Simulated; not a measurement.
Computed results, one entry a study.

```
! title: Simulated STM of Pt(110)-(1x2)-Sn surface alloy
! method: plane-wave DFT, PBE-D3(BJ), built-in PAW; Tersoff-Hamann images (and 1 further level or step)
! program: unnamed code
! settings of one run: cutoff 420 eV, 8×22×1 k-mesh, Fermi-Dirac occupations, smearing width 0.05 eV, surface Pt(110)-(1x2)-Sn surface alloy, biases (-0.2, -0.7, -1.5, 0.2, 0.7, 1.5) V, heights (3.5) Å
! cost: 4 runs, 9.2 min in all on 4 threads of Arm Neoverse V1, shared host (the runs of this entry)
! notes: The program’s warnings: xc potential rough in thin density. The in-plane cell was held at the value typed in, not relaxed. Spin-orbit coupling is left out, which matters for the bands of elements this heavy.
! work function: 4.50 eV
! filled states, sample bias -0.2 V, setpoint the mean density at 3.5 Å: corrugation 0.28 Å, highest over Sn
! filled states, sample bias -0.7 V, setpoint the mean density at 3.5 Å: corrugation 0.56 Å, highest over Sn
! filled states, sample bias -1.5 V, setpoint the mean density at 3.5 Å: corrugation 0.69 Å, highest over Sn
! empty states, sample bias +0.2 V, setpoint the mean density at 3.5 Å: corrugation 0.52 Å, highest over Sn
! empty states, sample bias +0.7 V, setpoint the mean density at 3.5 Å: corrugation 0.75 Å, highest over Sn
! empty states, sample bias +1.5 V, setpoint the mean density at 3.5 Å: corrugation 0.76 Å, highest over Sn
CELL_PARAMETERS angstrom
7.84000 0.00000 0.00000
0.00000 2.77186 0.00000
0.00000 0.00000 22.89172
ATOMIC_POSITIONS crystal
Pt 0.00000 0.00000 0.37131
Pt 0.50000 0.00000 0.37131
Pt 0.25000 0.50000 0.43186
Pt 0.75000 0.50000 0.43186
Pt 0.00000 0.00000 0.49066
Pt 0.50000 0.00000 0.49465
Pt 0.26291 0.50000 0.56065
Pt 0.73709 0.50000 0.56065
Pt 0.00000 0.00000 0.60638
Sn 0.50000 0.00000 0.62849
```

```
! title: Simulated STM of Pb(111)-c(4x2)-N, hcp site
! method: plane-wave DFT, PBE-D3(BJ), built-in PAW; Tersoff-Hamann images (and 1 further level or step)
! program: unnamed code
! settings of one run: cutoff 420 eV, 10×10×1 k-mesh, Fermi-Dirac occupations, smearing width 0.05 eV, surface Pb(111)-c(4x2)-N, hcp site, biases (-0.2, -0.7, -1.5, 0.2, 0.7, 1.5) V, heights (2.5, 4) Å
! cost: 4 runs, 11 min in all on 4 threads of Arm Neoverse V1, shared host (the runs of this entry)
! notes: This run has no spin polarisation although its electron count is odd. The program’s warnings: xc potential rough in thin density. The in-plane cell was held at the value typed in, not relaxed. Spin-orbit coupling is left out, which matters for the bands of elements this heavy.
! work function: 4.12 eV
! filled states, sample bias -0.2 V, setpoint the mean density at 2.5 Å: corrugation 0.49 Å, highest over Pb
! filled states, sample bias -0.2 V, setpoint the mean density at 4 Å: corrugation 0.31 Å, highest 2.0 Å off the nearest upper atom (Pb)
! filled states, sample bias -0.7 V, setpoint the mean density at 2.5 Å: corrugation 0.56 Å, highest over N
! filled states, sample bias -0.7 V, setpoint the mean density at 4 Å: corrugation 0.32 Å, highest over Pb
! filled states, sample bias -1.5 V, setpoint the mean density at 2.5 Å: corrugation 0.43 Å, highest over N
! filled states, sample bias -1.5 V, setpoint the mean density at 4 Å: corrugation 0.22 Å, highest 0.8 Å off the nearest upper atom (Pb)
! empty states, sample bias +0.2 V, setpoint the mean density at 2.5 Å: corrugation 0.73 Å, highest 0.7 Å off the nearest upper atom (Pb)
! empty states, sample bias +0.2 V, setpoint the mean density at 4 Å: corrugation 0.59 Å, highest 1.0 Å off the nearest upper atom (Pb)
! empty states, sample bias +0.7 V, setpoint the mean density at 2.5 Å: corrugation 0.57 Å, highest over Pb
! empty states, sample bias +0.7 V, setpoint the mean density at 4 Å: corrugation 0.36 Å, highest over Pb
! empty states, sample bias +1.5 V, setpoint the mean density at 2.5 Å: corrugation 0.67 Å, highest over Pb
! empty states, sample bias +1.5 V, setpoint the mean density at 4 Å: corrugation 0.49 Å, highest over Pb
CELL_PARAMETERS angstrom
7.00036 0.00000 0.00000
0.00000 6.06249 0.00000
0.00000 0.00000 26.47560
ATOMIC_POSITIONS crystal
Pb 0.00000 0.00000 0.32105
Pb 0.25000 0.50000 0.32105
Pb 0.50000 0.00000 0.32105
Pb 0.75000 0.50000 0.32105
Pb 0.00000 0.66667 0.42899
Pb 0.25000 0.16667 0.42899
Pb 0.50000 0.66667 0.42899
Pb 0.75000 0.16667 0.42899
Pb 0.00000 0.32890 0.53573
Pb 0.25415 0.83832 0.54198
Pb 0.50000 0.33411 0.53449
Pb 0.74585 0.83832 0.54198
Pb 0.00000 0.99970 0.64398
Pb 0.23430 0.48868 0.64711
Pb 0.50000 0.98903 0.65633
Pb 0.76570 0.48868 0.64711
N 0.50000 0.34528 0.67865
```

[Logs are printed without paths, hosts, clocks, repeated set-up lines and the standing remarks that a program may print on its own settings, such as how far it seeks lower states.]

[Hosts, paths, dates, database ids (printed as entryN), source tags and the programs' standing remarks are cut or masked in the printed files.]
